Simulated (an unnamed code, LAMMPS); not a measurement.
# Molecular dynamics of glassy 80SiO2-20Li2O (mol %) (75 atoms), part 2 of 2

Aim: follow glassy 80SiO2-20Li2O (mol %) (75 atoms) for a short time with forces from DFT, then look at structure and electrons in the last frame.

unnamed code; Kohn-Sham DFT, PBE, PAW (set soft_2), plane waves.

The cell: 20 Si, 10 Li and 45 O. The quench rate of 20 K/ps far exceeds what a furnace or splat quench reaches. The network of bonds at the start is that of the classical potential that made the cell. The Brillouin zone is sampled at Γ only, in a cell whose shortest periodic width is 10 Å.

So far. Step 3 (Dynamics at 900 K): Over the second half of 444 fs the temperature averages 788 K with swings of 68 K r.m.s. The conserved energy stays within 0.17 meV/atom, peak to peak. From first frame to last Li has the largest mean square displacement, 1.0 Å² at the end; the farthest move is 1.71 Å. The count of bonds goes from 116 in the first frame to 115 in the last, by one set of cutoffs: 10 pairs passed out of them and 9 came within. The run spans 0.44 ps, too short for its means to be equilibrium values.

## (4) Local order late in the run

The g(r) is a mean over the second half; what follows it is taken at the last frame.

Density 2.43 g/cm³, 12.31 Å³ an atom.

Mean of 14 frames. g(r), total and by pair (bins of 0.2 Å):

```csv
r (Å),total,O-O,O-Si,O-Li,Si-Si,Si-Li,Li-Li
1.40,0.02,0.00,0.07,0.00,0.00,0.00,0.00
1.60,3.12,0.00,9.65,0.21,0.00,0.00,0.00
1.80,1.15,0.00,2.35,2.48,0.00,0.00,0.00
2.00,0.36,0.00,0.00,2.27,0.00,0.00,0.00
2.20,0.27,0.01,0.00,1.56,0.00,0.03,1.07
2.40,0.33,0.47,0.00,0.64,0.00,0.31,1.53
2.60,1.32,3.23,0.01,0.46,0.02,0.81,1.54
2.80,1.23,2.62,0.06,0.59,0.69,1.34,1.27
3.00,0.90,0.94,0.23,0.67,3.16,1.98,1.10
3.20,1.00,0.85,0.56,0.79,2.74,2.41,1.34
3.40,0.94,0.86,1.02,0.91,0.22,1.77,0.81
3.60,1.07,0.80,1.63,0.96,0.12,1.15,0.82
3.80,1.00,0.68,1.44,1.17,0.56,0.83,0.44
4.00,1.08,0.62,1.71,1.23,0.91,0.61,0.65
4.20,1.24,0.69,1.87,1.45,1.29,0.81,0.53
4.40,0.98,0.74,1.14,1.30,1.08,0.78,0.59
4.60,0.96,1.00,0.74,1.29,1.07,0.90,0.69
4.80,0.96,1.25,0.66,0.87,1.06,0.99,0.71
```

Bonds by pair of elements; cutoffs follow the first minimum of g(r), held within bounds set by covalent radii, and pairs that aren't listed don't count as bonded:

```csv
pair A-B,cutoff (Å),bonds,mean length (Å),spread (Å),shortest (Å),B about A,A about B
O-Si,2.16,80,1.65,0.069,1.52,1.78,4
O-Li,2.52,35,2.06,0.215,1.73,0.778,3.5
```

How many atoms have how many bonded neighbours:

```csv
element,mean,2,3,4,5
Li,3.5,1,4,4,1
O,2.56,22,21,2,0
Si,4,0,0,20,0
```

Bond angles, per cent of each kind in bins of 5°:

```csv
angle (°),O-Si-O,Li-O-Si,O-Li-O,Si-O-Si,Li-O-Li
65–70,0.0,0.0,4.3,0.0,15.4
70–75,0.0,2.0,6.4,0.0,0.0
75–80,0.0,2.0,4.3,0.0,15.4
80–85,0.0,4.1,2.1,0.0,7.7
85–90,0.8,4.1,4.3,0.0,7.7
90–95,2.5,2.0,10.6,0.0,7.7
95–100,8.3,12.2,2.1,0.0,0.0
100–105,16.7,6.1,6.4,0.0,23.1
105–110,27.5,10.2,12.8,0.0,7.7
110–115,20.8,14.3,14.9,2.9,0.0
115–120,12.5,10.2,8.5,5.7,0.0
120–125,8.3,4.1,8.5,5.7,0.0
125–130,1.7,6.1,0.0,20.0,0.0
130–135,0.8,8.2,2.1,8.6,7.7
135–140,0.0,4.1,4.3,14.3,7.7
140–145,0.0,4.1,2.1,8.6,0.0
145–150,0.0,0.0,2.1,5.7,0.0
150–155,0.0,2.0,0.0,8.6,0.0
155–160,0.0,2.0,2.1,14.3,0.0
160–165,0.0,2.0,0.0,0.0,0.0
165–170,0.0,0.0,0.0,2.9,0.0
170–175,0.0,0.0,2.1,2.9,0.0
```

Bond angles (no mean is given where the spread exceeds 20°):

```csv
angle,count,mean (°),spread (°)
O-Si-O,120,109,7.8
Li-O-Si,49,114,20
O-Li-O,47,-,-
Si-O-Si,35,140,14.6
Li-O-Li,13,-,-
```

Oxygen atoms by the number of network formers (Si, P, Ge, B, Al, As, Ga) bound to them:

```csv
network formers bound to O,O atoms,per cent
0,0,0
1,10,22.2
2,35,77.8
```

Network units: each former by its oxygen neighbours and how many of them bridge to another former:

```csv
former,O neighbours,bridging O,atoms
Si,4,2,1
Si,4,3,8
Si,4,4,11
```

Bond length by coordination (bonds to H left out):

```csv
element,coordination,atoms,mean bond length (Å)
Li,2,1,2.03
Li,3,4,1.98
Li,4,4,2.06
Li,5,1,2.25
O,2,22,1.65
O,3,21,1.85
O,4,2,1.87
```

Rings of the network by King's shortest-path rule, up to 12 atoms, one path for each pair of neighbours; H, halogens, alkali and alkaline-earth atoms are left out, and the last column divides by all other atoms, bonded or not:

```csv
ring size (atoms),rings,per network atom
8,3,0.046
10,6,0.092
12,4,0.062
```

For some of the pairs, g(r) has its first main peak near 2.7 Å (O-O), 1.6 Å (O-Si), 1.9 Å (O-Li), 3.1 Å (Si-Si) and 3.1 Å (Si-Li). With the cutoffs above, 40 % of Li atoms have 3 and as many 4, 49 % of O atoms have 2 and all Si atoms have 4 bonded neighbours. The O-Si-O angle averages 109° with a spread of 8°. 78 % of the oxygens bridge two formers (Si) and 22 % are non-bridging. The commonest Si unit has 4 oxygens, 4 of them shared with other formers (11 of 20 atoms). Rings of 10 atoms are the most common (46 % of those counted); sizes run from 8 to 12, where the search stops.

## (5) Single point at the last frame

The last frame is solved again with fuller output, to read the electronic structure of a thermally displaced geometry.

Contents of input.yaml:

```yaml
crystal:
  lattice:
    - [9.73665, 0.0, 0.0]
    - [0.0, 9.73665, 0.0]
    - [0.0, 0.0, 9.73665]
  atoms:
    - { symbol: Si, position: [0.01047, 0.34937, 0.62174] }
    - { symbol: Si, position: [0.97269, 0.45121, 0.09291] }
    - { symbol: Si, position: [0.50676, 0.59914, 0.12623] }
    - { symbol: Si, position: [0.694, 0.10603, 0.96271] }
    - { symbol: Si, position: [0.98272, 0.19699, 0.88015] }
    - { symbol: Si, position: [0.67411, 0.8629, 0.15704] }
    - { symbol: Si, position: [0.43805, 0.99111, 0.84233] }
    - { symbol: Si, position: [0.16316, 0.95346, 0.99454] }
    - { symbol: Si, position: [0.04119, 0.0567, 0.27525] }
    - { symbol: Si, position: [0.57896, 0.28894, 0.19984] }
    - { symbol: Si, position: [0.79136, 0.72338, 0.41978] }
    - { symbol: Si, position: [0.84711, 0.57392, 0.82175] }
    - { symbol: Si, position: [0.48624, 0.59775, 0.41785] }
    - { symbol: Si, position: [0.26687, 0.28338, 0.17693] }
    - { symbol: Si, position: [0.39842, 0.07705, 0.54692] }
    - { symbol: Si, position: [0.12884, 0.68888, 0.80376] }
    - { symbol: Si, position: [0.33287, 0.44622, 0.90122] }
    - { symbol: Si, position: [0.2781, 0.36085, 0.46243] }
    - { symbol: Si, position: [0.28708, 0.78926, 0.51915] }
    - { symbol: Si, position: [0.8507, 0.26711, 0.33521] }
    - { symbol: Li, position: [0.69145, 0.8135, 0.68855] }
    - { symbol: Li, position: [0.04033, 0.82564, 0.49659] }
    - { symbol: Li, position: [0.41767, 0.00973, 0.30933] }
    - { symbol: Li, position: [0.25577, 0.20074, 0.73091] }
    - { symbol: Li, position: [0.05207, 0.5796, 0.35079] }
    - { symbol: Li, position: [0.5497, 0.69079, 0.85736] }
    - { symbol: Li, position: [0.56852, 0.30514, 0.67102] }
    - { symbol: Li, position: [0.96576, 0.73998, 0.07914] }
    - { symbol: Li, position: [0.67723, 0.99905, 0.42195] }
    - { symbol: Li, position: [0.22151, 0.64246, 0.22706] }
    - { symbol: O, position: [0.66369, 0.22037, 0.07966] }
    - { symbol: O, position: [0.92425, 0.37041, 0.22102] }
    - { symbol: O, position: [0.70373, 0.62146, 0.77181] }
    - { symbol: O, position: [0.41867, 0.57634, 0.97909] }
    - { symbol: O, position: [0.9063, 0.61826, 0.44894] }
    - { symbol: O, position: [0.75168, 0.96754, 0.03126] }
    - { symbol: O, position: [0.33274, 0.99666, 0.97228] }
    - { symbol: O, position: [0.58106, 0.9385, 0.25891] }
    - { symbol: O, position: [0.06172, 0.22919, 0.7292] }
    - { symbol: O, position: [0.19016, 0.70559, 0.4061] }
    - { symbol: O, position: [0.88002, 0.09905, 0.27527] }
    - { symbol: O, position: [0.42218, 0.4433, 0.45664] }
    - { symbol: O, position: [0.20525, 0.77257, 0.66261] }
    - { symbol: O, position: [0.33774, 0.03802, 0.6974] }
    - { symbol: O, position: [0.6822, 0.26637, 0.33471] }
    - { symbol: O, position: [0.34397, 0.93934, 0.46853] }
    - { symbol: O, position: [0.65975, 0.61305, 0.40986] }
    - { symbol: O, position: [0.78127, 0.84361, 0.53077] }
    - { symbol: O, position: [0.94385, 0.26926, 0.48466] }
    - { symbol: O, position: [0.1605, 0.16473, 0.19508] }
    - { symbol: O, position: [0.07724, 0.93086, 0.14096] }
    - { symbol: O, position: [0.39622, 0.37236, 0.75646] }
    - { symbol: O, position: [0.54632, 0.13229, 0.547] }
    - { symbol: O, position: [0.42963, 0.22157, 0.20871] }
    - { symbol: O, position: [0.7969, 0.7845, 0.24928] }
    - { symbol: O, position: [0.23779, 0.3991, 0.30424] }
    - { symbol: O, position: [0.41234, 0.62546, 0.25842] }
    - { symbol: O, position: [0.20205, 0.54795, 0.84215] }
    - { symbol: O, position: [0.988, 0.31976, 0.98402] }
    - { symbol: O, position: [0.86, 0.55236, 0.99799] }
    - { symbol: O, position: [0.14609, 0.79072, 0.94277] }
    - { symbol: O, position: [0.58229, 0.45063, 0.16078] }
    - { symbol: O, position: [0.06588, 0.05546, 0.91332] }
    - { symbol: O, position: [0.55142, 0.10384, 0.87787] }
    - { symbol: O, position: [0.43886, 0.70874, 0.52529] }
    - { symbol: O, position: [0.26413, 0.34523, 0.01947] }
    - { symbol: O, position: [0.15383, 0.41012, 0.56854] }
    - { symbol: O, position: [0.07376, 0.56277, 0.14976] }
    - { symbol: O, position: [0.60145, 0.72187, 0.08127] }
    - { symbol: O, position: [0.30284, 0.19571, 0.48989] }
    - { symbol: O, position: [0.82491, 0.15749, 0.85897] }
    - { symbol: O, position: [0.07736, 0.9886, 0.4105] }
    - { symbol: O, position: [0.90127, 0.43205, 0.71681] }
    - { symbol: O, position: [0.51423, 0.85589, 0.80223] }
    - { symbol: O, position: [0.97286, 0.69557, 0.76828] }
kpoints:
  mp_grid: { grid: [1, 1, 1] }
hamiltonian:
  xc: pbe
scf:
  occupations: { method: gaussian, width: 0.05 }
output:
  forces: true
  stress: true
  populations: true
  dos:
    method: { smearing: { sigma: 0.15 } }
    de: 0.1
    projected: { site_lists: { Li: [Li], O: [O], Si: [Si] } }
  eigenvalues: true
  write_density: true
  write_potential: true
  volumetric_format: npy
  elf: true
```

Run with:

```bash
> dft run input.yaml --threads 4 --pin off --max-ram 8192MiB --backend cpu --events-out ev --progress --plain --runs-dir out
```

Numbers of over 12 decimals in the logs are rounded to 6 here.

The log of the run:

```text
[...]
Crystal: 75 atoms, lattice volume = 923.057 Å³
Basis set: ecut = 420 eV, 17941 PW (Γ), exchange–correlation on 144×144×144 points (8 copies of the dense FFT grid, shifted against one another)
Bands: 265, of which v1, the nominal top of the filled ones, is band 190 counted from 1 (189 counted from 0)
Symmetry: 1 space group operations
[...]
k-points: 1
[...]
SCF iter   1: F=—  HF=-40371.086624 eV  |F-HF|=—  |Δ(HF+E_count)|=         —  Δρ=2.39e-3  dr2=7.66e-2  ethr=1.77e-3  ⟨swp⟩=6.0  Hψ=1260  notcnv=0  defer=27
[...]
SCF iter   9: F=-40371.081614 eV  HF=-40371.081614 eV  |F-HF|=5.56e-9  |Δ(HF+E_count)|=   1.11e-7  Δρ=2.02e-6  dr2=3.74e-8  ethr=2.63e-11  ⟨swp⟩=19.0  Hψ=2231  notcnv=0
SCF 1 converged in 9 iterations: F = -40371.081614 eV  dr2 = 3.74e-8
[...]
SCF converged after 9 iterations
Free energy (F): -40371.081614 eV
[...]
Internal energy: -40371.081614 eV  (E = F + TS)
E sigma→0 (E₀):  -40371.081614 eV
Fermi energy:    5.609448 eV
[...]
--- Forces (eV/Å), atoms counted from 1 ---
  atom   1  Si    -1.81979775    -0.56013586    -0.23518671
  atom   2  Si    -1.03621123     1.21042102    -3.49855325
  atom   3  Si     0.17118046    -2.47925662    -1.37351435
  atom   4  Si     1.40049624     1.19050259    -0.66224813
  atom   5  Si     0.69523996    -1.10501361    -1.69379749
  atom   6  Si     2.77134297    -1.60295858    -0.82930691
  atom   7  Si    -1.17393532    -1.13191742    -2.44823229
  atom   8  Si     0.24026845    -1.66308067     0.78358879
  atom   9  Si     1.86722035    -2.33410811    -2.84336375
  atom  10  Si     2.07721480     1.10128172     0.44268537
  atom  11  Si    -1.00967774    -0.16101777    -0.96456821
  atom  12  Si     2.23951995    -0.70908663    -1.24274490
  atom  13  Si     2.11885732    -0.74841384    -0.69244684
  atom  14  Si     1.49706652     1.39956513     0.70660808
[...]
atom  74  O      0.28627409    -0.41101416    -0.23401311
  atom  75  O     -3.40331030    -1.86576109     0.71059842
  max |Σ_I F_I| component: 1.03e-4 eV/Å
--- Stress (GPa, compression-positive) ---
        2.831062      -1.325400       1.184092
       -1.325403       0.722417      -0.227791
        1.184095      -0.227801      -1.859955
  P = ⅓ Tr σ = 0.5645 GPa (5.645 kbar)
--- Band table (eV) ---
[...]
--- Löwdin populations: 75 sites ---
  site symbol       q [e]
     0     Si      2.2463
     1     Si      2.2980
     2     Si      2.2686
[...]
74      O      6.7619
  spilling = 0.012888 (of n_electrons = 380.000000)
```

It took 8.6 s on 4 threads of Arm Neoverse V2, shared host; peak memory 1.1 GiB.

Read from the output:

```yaml
free_energy: -40371.0816 eV
free_energy_per_atom: -538.2811 eV/atom
scf_cycles: 9
pressure: 0.5645 GPa
r_m_s_force_component: 1.332 eV/Å
longest_force: 5.086 eV/Å
fermi_energy: 5.609 eV
spacing_of_highest_filled_and_lowest_empty_level: 2.978 eV
spilling_of_the_projection: 0.01289
```

Neighbours are counted within 2.16 Å (O-Si), 2.52 Å (O-Li), the cutoffs taken from the dynamics.

Length of the force by element and coordination:

```csv
element,coordination,atoms,mean length of the force (eV/Å),spread,least,most
Li,all,10,0.705,0.247,0.479,1.30
Li,2,1,0.556,0,0.556,0.556
Li,3,4,0.738,0.335,0.479,1.30
Li,4,4,0.725,0.179,0.530,0.949
Li,5,1,0.637,0,0.637,0.637
O,all,45,2.07,1.03,0.553,5.09
O,2,22,2.29,1.07,0.739,5.09
O,3,21,1.89,0.967,0.553,3.73
O,4,2,1.57,0.354,1.22,1.92
Si,all,20,2.62,0.911,0.787,4.54
```

Löwdin charges by element and coordination (they lack the spilled electrons, 0.065 e an atom on average):

```csv
element,coordination,atoms,mean charge (e),spread,least,most
Li,all,10,0.808,0.0132,0.784,0.830
Li,2,1,0.830,0,0.830,0.830
Li,3,4,0.802,0.0153,0.784,0.823
Li,4,4,0.807,0.0069,0.798,0.816
Li,5,1,0.811,0,0.811,0.811
O,all,45,-0.827,0.0768,-1.01,-0.753
O,2,22,-0.782,0.0309,-0.911,-0.753
O,3,21,-0.857,0.0758,-0.990,-0.779
O,4,2,-1.00,0.0097,-1.01,-0.991
Si,all,20,1.70,0.0505,1.59,1.77
```

States in the cell by windows of 1 eV, zero at the Fermi level; the larger projections on atomic orbitals stand beside the total:

```csv
from (eV),to (eV),total,O p,Si p,Si s
-14,-13,0.0,0.0,0.0,0.0
-13,-12,4.7,3.1,0.2,1.2
-12,-11,8.3,5.5,0.6,1.7
-11,-10,12.1,8.3,1.2,1.9
-10,-9,15.0,11.0,2.4,1.0
-9,-8,24.0,18.3,4.7,0.4
-8,-7,18.6,14.6,2.4,0.3
-7,-6,34.4,29.1,2.7,0.3
-6,-5,49.2,44.2,2.2,0.3
-5,-4,46.8,43.8,1.2,0.1
-4,-3,35.6,33.7,0.8,0.0
-3,-2,15.9,14.9,0.4,0.0
-2,-1,5.4,5.1,0.1,0.0
-1,1,0.0,0.0,0.0,0.0
1,2,2.0,0.1,0.1,0.5
2,3,1.3,0.2,0.3,0.3
3,4,13.9,2.0,3.9,3.3
4,5,19.6,2.5,7.3,2.7
```

Between -26 and -14 eV lie 90 more states.

The stored curve holds about 360 of the 380 electrons; the rest, give or take the few that broadening carries across the Fermi level, lie in deeper levels below its range.

The levels nearest the highest filled one (over half full), pooled over k-points and spins:

```csv
level less the highest filled one (eV),occupation
-1.13,2
-1.04,2
-0.865,2
-0.431,2
-0.379,2
0,2
2.98,0
4.49,0
4.60,0
4.68,0
5.01,0
5.16,0
```

ELF in the ac plane at fractional y = 0.706, with atoms of Si and Li and O within 0.2 Å of it. It is the smooth field of the valence electrons, not physical close to the nuclei.

Ten even steps from '0' (0.00) to '9' (0.87), each cell a mean:
```
025776300133101355200011100
025775300012000000000000000
323664200000018920233211234
862222100000028921566412688
894111210000002204887513897
894135421000000016887413885
973488753000000014676302799
731589874000000001232100478
101589873125642000000000012
000256652379996100001100000
000012222797797200012211221
101345533796697101122223555
203788973478885124441136776
215985884136762246762127876
115986884001221356762115665
004899962023321134322332222
001466420377631001125763100
000000001699841000037886200
000001201688731111037997300
011100000355323565213675100
011100000011147988610121012
300000000000159858840000069
200111000011148979950000058
003565200122115899720011000
```
Columns run along a (9.7 Å), rows up along c (9.7 Å). Atoms in or near the plane, at fractional coordinates: Si at (0.79, 0.42), Si at (0.13, 0.80), Li at (0.55, 0.86), O at (0.19, 0.41), O at (0.44, 0.53), O at (0.60, 0.08), O at (0.97, 0.77).

Valence density in the ac plane at fractional y = 0.706, with atoms of Si and Li and O within 0.2 Å of it. It is the smooth field of the valence electrons, not physical close to the nuclei.

Ten steps, logarithmic in the rise over the least value, from '0' (0.0 e/Å³) to '9' (6.7 e/Å³), each cell a mean:
```
013443200011111222100000000
123554210001112210000000111
233444210000037841111111122
543333210000048952232212356
864223210000014523444223589
964334321000001113454223689
753455531000000012333212478
422356642100000001121101234
111356642122221000001000011
000234433346652100001110000
000123333479974100112222111
101234433579984211223333332
112467653457764223333345543
113689863234443234443135543
113689853122222234443234432
012467642122221122333333221
001234321234321111224443110
000012211345431101124553100
000002311244432111124543100
011001100123333443222332100
211100000011235776421111123
511000000001236898631000268
411110000001135898520000157
112232100011123565310000112
```
Columns run along a (9.7 Å), rows up along c (9.7 Å). Atoms in or near the plane, at fractional coordinates: Si at (0.79, 0.42), Si at (0.13, 0.80), Li at (0.55, 0.86), O at (0.19, 0.41), O at (0.44, 0.53), O at (0.60, 0.08), O at (0.97, 0.77).

Mean Löwdin charges: Li +0.81, O -0.83, Si +1.70 e (they miss 1.3 % of the electrons, so they add up to more than the cell's charge).

A closer look about O40, which has 4 bonded neighbours where the commonest count for O is 2: 9 atoms, nearest first, numbered in the order of the input, with positions taken from that point.

```csv
atom,x,y,z,distance (Å),bonds,Löwdin charge (e),Fx,Fy,Fz (eV/Å)
O40,0.00,0.00,0.00,0.00,4,-1.01,1.01,1.38,0.89
Si19,0.94,0.81,1.10,1.66,4,1.68,-0.30,-2.85,-1.66
Li30,0.31,-0.61,-1.74,1.87,4,0.80,0.33,0.41,0.07
Li25,-1.34,-1.23,-0.54,1.90,3,0.78,-0.23,-0.11,0.43
Li22,-1.46,1.17,0.88,2.07,4,0.82,-0.91,-0.28,-0.07
O43,0.15,0.65,2.50,2.59,3,-0.80,-0.89,-0.33,2.12
O65,2.42,0.03,1.16,2.69,2,-0.77,-0.88,0.79,1.11
O57,2.16,-0.78,-1.44,2.71,3,-0.81,0.36,0.55,1.00
O46,1.50,2.28,0.61,2.79,3,-0.82,0.47,0.16,-0.94
```

The column of bonds counts only the pairs O-Si within 2.16 Å, O-Li within 2.52 Å; other neighbours, such as metal atoms beside each other in a compound, aren't counted, and periodic images can show an atom twice.

## (6) Summary of results

| Quantity | Value |
| --- | --- |
| mean temperature, second half | 788.3 K |
| temperature swing, second half | 68.42 K |
| mean pressure, second half | 1.584 GPa |
| slope of the conserved energy against time, by least squares | -0.0047 meV/atom/ps |
| free energy per atom | -538.2811 eV/atom |
| pressure | 0.5645 GPa |
| r.m.s. force component | 1.332 eV/Å |
| gap (highest filled to lowest empty level) | 2.978 eV |
| wall time of the 2 DFT runs | 24 min |

Over the second half of 444 fs the temperature averages 788 K with swings of 68 K r.m.s. The conserved energy stays within 0.17 meV/atom, peak to peak. The count of bonds goes from 116 in the first frame to 115 in the last, by one set of cutoffs: 10 pairs passed out of them and 9 came within. The run spans 0.44 ps, too short for its means to be equilibrium values. With the cutoffs above, 40 % of Li atoms have 3 and as many 4, 49 % of O atoms have 2 and all Si atoms have 4 bonded neighbours. 78 % of the oxygens bridge two formers (Si) and 22 % are non-bridging. The highest filled and lowest empty levels differ by 2.98 eV (at Γ alone); a semilocal functional tends to put such gaps too low. In a disordered cell it changes from sample to sample, and tail or defect levels can set it.

Caveats: The starting topology of bonds comes from the classical model; in DFT 10 of its 116 bonded pairs passed out of the cutoffs and 9 came within them. The stress is far from hydrostatic: its diagonal is 2.8, 0.7, -1.9 GPa, compression counted positive. The pressure of a single frame lacks the kinetic term, about 0.88 GPa here.

[Logs are printed without paths, hosts, clocks, repeated set-up lines and the standing remarks that a program may print on its own settings, such as how far it seeks lower states.]

[Hosts, paths, dates, database ids (printed as entryN), source tags and the programs' standing remarks are cut or masked in the printed files.]
